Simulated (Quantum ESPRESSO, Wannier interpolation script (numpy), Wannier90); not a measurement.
# Spin Hall response of 1T MoSSe monolayer, part 3 of 3

Aim: the intrinsic spin Hall conductivity of 1T MoSSe monolayer and its change with filling.

Quantum ESPRESSO and Wannier90; PBE, plane waves, spinors with spin–orbit coupling; Wannier interpolation.

So far. Step 3 (Relaxation): Over 7 geometries the lattice constant goes from 3.224 to 3.219 Å and the thickness between the outer atoms from 3.32 to 3.33 Å; the total force ends at 0.013 eV/Å. Step 4 (Self-consistent run): The run, held to time reversal, converged; its Fermi energy lies at 1.96 eV on this program's zero.

### 10. Interpolation on dense meshes

Level of this step: Wannier interpolation of PBE plane-wave DFT on spinors with spin-orbit coupling, PseudoDojo norm-conserving fully relativistic potentials; rigid bands, intrinsic parts (Wannier interpolation script (numpy)).

The spin Berry curvature peaks sharply where spin–orbit coupling splits states near the Fermi energy, so the sum is repeated on finer meshes, and a temperature smooths the occupation step.

A script takes Wannier90's subspace and gauge as they are, with no iterations of its own, and reads the exact spin matrices. Pairs of states closer than 0.02 eV are damped in the spin and orbital sums (the key broadening serves the optics alone). Meshes are rounded to multiples of the Wannier mesh, and the results are averaged over the point group, which imposes its zeros and equalities. The cell holds 16.1 Å along the normal, vacuum included. Logs give S/cm of that cell; tables and results give the sheet's conductance, and components with a current or field along the normal have no meaning.

The input, berry.in:

```
seed = w
model = wannier90
reduce_mesh = true
fermi_energy = 1.94590
temperature = 100
threads = 4
meshes = 60 60 1  125 125 1  190 190 1
outer_window = -13.23 23.96
frozen_window = -13.23 5.04
broadening = 0.1
plane = -0.5 -0.5 -0.0  1 0 0  0 1 0
plane_points = 61
filled_bands = 18
```

Launch:

```console
$ python berry.py berry.in
```

The program printed:

```text
Wannier interpolation of Berry-phase quantities

 bands 94, functions 28, k-points 25 (5 5 1), neighbours 8
 states in the outer window: 78 to 92; frozen: 22 to 24
 subspace: Omega_I = 31.0384 A^2 [...]; least singular value of the projections 1.84e-01; [...]; share on the trial orbitals 0.9346
 total spread 42.6967 A^2
   n      centre (A)                     spread (A^2)
   1    0.0000    0.0000    7.2167     2.4639
   2    0.0000    0.0000    7.2167     2.4639
   3    0.0000    0.0000    8.0867     1.4624
   4    0.0000    0.0000    8.0867     1.4624
   5    0.0000   -0.0210    8.0836     1.3646
   6    0.0000   -0.0210    8.0836     1.3646
[...]
sums are averaged over 12 operations of the point group (6 with time reversal)
 model ready after 1 s

 anomalous Hall conductivity at the Fermi level (S/cm)
   mesh            T = 0: yz          zx          xy    |  T: yz          zx          xy       seconds   points summed
   60   60    1          0.0         0.0         0.0  |         0.0         0.0         0.0       1.3      3600
  125  125    1          0.0         0.0         0.0  |         0.0         0.0         0.0       0.6      1625
  190  190    1          0.0         0.0         0.0  |         0.0         0.0         0.0       1.3      3500
 mesh 60 60 1: spin Hall z:xy x:yz y:zx      92.3       0.3       3.2; orbital    -346.5      92.6    1116.2; Nernst   0.000   0.000   0.000
 mesh 125 125 1: spin Hall z:xy x:yz y:zx      94.6       0.3       3.7; orbital    -345.9      92.6    1114.3; Nernst   0.000   0.000   0.000
 mesh 190 190 1: spin Hall z:xy x:yz y:zx      94.6       0.3       3.6; orbital    -346.5      92.6    1114.6; Nernst   0.000   0.000   0.000
 largest part removed by the averaging on the shifted mesh 60 60 1 (noise of model and mesh): ahc 7, shc 87, ohc 8

 at the Fermi level, T = 100 K: states below 17.912, density of states 0.412 /eV a cell
[...]
plasma energies xx yy zz (eV):    1.646    1.646    0.000
[...]
spin Hall conductivity ((hbar/e) S/cm); rows current, columns field
   x       -40.6        0.0        0.0
             0.0       40.6        0.3
             0.0       -3.6        0.0
   y         0.0       40.6       -0.3
            40.6        0.0        0.0
             3.6        0.0        0.0
   z         0.0       94.6        0.0
           -94.6        0.0        0.0
             0.0        0.0        0.0
 orbital (atom-centred) Hall conductivity ((hbar/e) S/cm); rows current, columns field
   x       220.8        0.0        0.0
             0.0     -220.8       92.6
             0.0    -1114.6        0.0
   y         0.0     -220.8      -92.6
          -220.8        0.0        0.0
          1114.6        0.0        0.0
   z         0.0     -346.5        0.0
           346.5        0.0        0.0
             0.0        0.0        0.0
 Berry curvature dipole D_ab:   0.0000   0.0037   0.0000  -0.0037   0.0000   0.0000   0.0000   0.0000   0.0000

[...]
curvature map on 61 x 61 points: largest |Omega| x y z (A^2)        4.0        4.0      250.6

 hybrid Wannier centres of the lowest 18 bands of the model
   normal  place   least direct gap (eV)   Z2
   b3      0.0          0.121                  0

 done after 6 s
```

It took 6.5 s on 4 threads of Arm Neoverse V2, shared host; peak memory 0.19 GiB; 16 s of CPU time.

The coarse mesh showed a gap, so the Fermi energy was left as typed; on the dense mesh the bands cross it and the electron count is off, so these sums are not taken as properties.

This step gave:

```
least singular value of the projections            : 0.1841
miss along the path near the Fermi energy, r.m.s.  : 0.0333 eV
miss along the path near the Fermi energy, largest : 0.1633 eV
```

### 11. Spin Hall conductivity by postw90

postw90 gives one component by its own formula, as a check of size and sign.

The input, w.win:

```
(the same file with)
berry = true
berry_task = shc
shc_method = qiao
berry_kmesh = 55 55 1
shc_alpha = 1
shc_beta = 2
shc_gamma = 3
kubo_adpt_smr = false
kubo_smr_fixed_en_width = 0.05
fermi_energy_min = 0.9459
fermi_energy_max = 2.9459
fermi_energy_step = 0.1
```

Launch:

```console
$ OMP_NUM_THREADS=1 mpirun -n 4 postw90.x w > shc.out
```

The program printed:

```text
[excerpt: banners, tables of k-points and intermediate centres left out]
                                    SYSTEM
                                    ------
                              Lattice Vectors (Ang)
                    a_1     3.219014   0.000000   0.000000
                    a_2    -1.609507   2.787747   0.000000
                    a_3     0.000000   0.000000  16.070000
                   Unit Cell Volume:     144.20892  (Ang^3)
                        Reciprocal-Space Vectors (Ang^-1)
                    b_1     1.951898   1.126929  -0.000000
                    b_2     0.000000   2.253857   0.000000
                    b_3     0.000000  -0.000000   0.390989
 *----------------------------------------------------------------------------*
 |   Site       Fractional Coordinate          Cartesian Coordinate (Ang)     |
 +----------------------------------------------------------------------------+
 | mo   1   0.00000   0.00000   0.50512   |    0.00000   0.00000   8.11726    |
 | s    1   0.33333   0.66667   0.60108   |   -0.00000   1.85850   9.65941    |
 | se   1   0.66667   0.33333   0.39380   |    1.60951   0.92925   6.32833    |
 *----------------------------------------------------------------------------*
 *-------------------------------- POSTW90 -----------------------------------*
 |  Number of Wannier Functions               :                28             |
 |  Number of electrons per state             :                 1             |
 |  Scissor shift applied to conduction bands :             0.000             |
 |  Number of valence bands                   :       not defined             |
 |  Fermi energy     :      21 steps from    0.946 to    2.946 eV             |
 |  Output verbosity (1=low, 5=high)          :                 1             |
[... cut ...]
 | Completeness relation is fully satisfied [Eq. (B1), PRB 56, 12847 (1997)]  |
 +----------------------------------------------------------------------------+
 |                  b_k Vectors (Ang^-1) and Weights (Ang^2)                  |
 |                  ----------------------------------------                  |
 |            No.         b_k(x)      b_k(y)      b_k(z)        w_b           |
 |            ---        --------------------------------     --------        |
 +----------------------------------------------------------------------------+
 |                           b_k Directions (Ang^-1)                          |
 |                           -----------------------                          |
 |            No.           x           y           z                         |
 |            ---        --------------------------------                     |
 +----------------------------------------------------------------------------+
 Reading restart information from file w.chk :
 written on   at 00:44:56 ... done
 Reading overlaps from w.mmn in get_AA_R
 Computed and read Wannier centres different. This can happen for guiding_centres=T
 Reading spin matrices from w.spn in get_SS_R : Created
 Reading spin matrices from w.spn in get_SHC_R : Created
 Reading overlaps from w.mmn in get_SHC_R
 Properties calculated in module  b e r r y
   * Spin Hall Conductivity
     Qiao's SHC (Phys.Rev.B 98.214402)
     Fermi energy scan
 Calculation started
 Interpolation grid: 55 55 1
 Using fixed smearing
       fixed smearing width    0.050 eV
 Output data files related to Spin Hall conductivity:
   * w-shc-fermiscan.dat
 All done: postw90 exiting
```

Hardware: 4 MPI ranks.

T = 0 K, mesh [55, 55, 1]. Table of spin Hall conductivity, z:xy by shift of the Fermi energy, zero at the Fermi energy typed for the model:

```csv
shift of the Fermi energy (eV),"spin Hall conductivity, z:xy ((hbar/e) e²/h)"
-1.000,-0.294
-0.900,-0.35
-0.800,0.012
-0.700,0.069
-0.600,0.035
-0.500,0.042
-0.400,0.033
-0.300,0.043
-0.200,0.03
-0.100,0.085
0.000,0.293
0.100,0
0.200,-0.502
0.300,-0.3
0.400,-0.078
0.500,0.93
0.600,0.768
0.700,0.455
0.800,0.469
0.900,0.699
1.000,1.15
```

The scan is centred on the Fermi energy typed for the model. At zero temperature and on this coarse mesh it is a rough check.

### 12. Summary of results

| Quantity | Value |
| --- | --- |
| Hall conductivities | none obtained |

What this shows: No Hall value is taken from this chain: the electron count at the typed Fermi energy is off, as told above.

[Logs and program files are shortened in this print: banners, set-up blocks, solver, clock and traceback lines can be left out without a mark of their own.]

[Logs are printed without paths, hosts, clocks, repeated set-up lines and the standing remarks that a program may print on its own settings, such as how far it seeks lower states.]

[Hosts, paths, dates, database ids (printed as entryN), source tags and the programs' standing remarks are cut or masked in the printed files.]

[Where a cell is said to come from a database of computed structures, the database is the Materials Project.]

[Lattice constants of own cells that a recipe calls measured were typed without a cited source.]

[This study's Quantum ESPRESSO runs used version 7.5.]
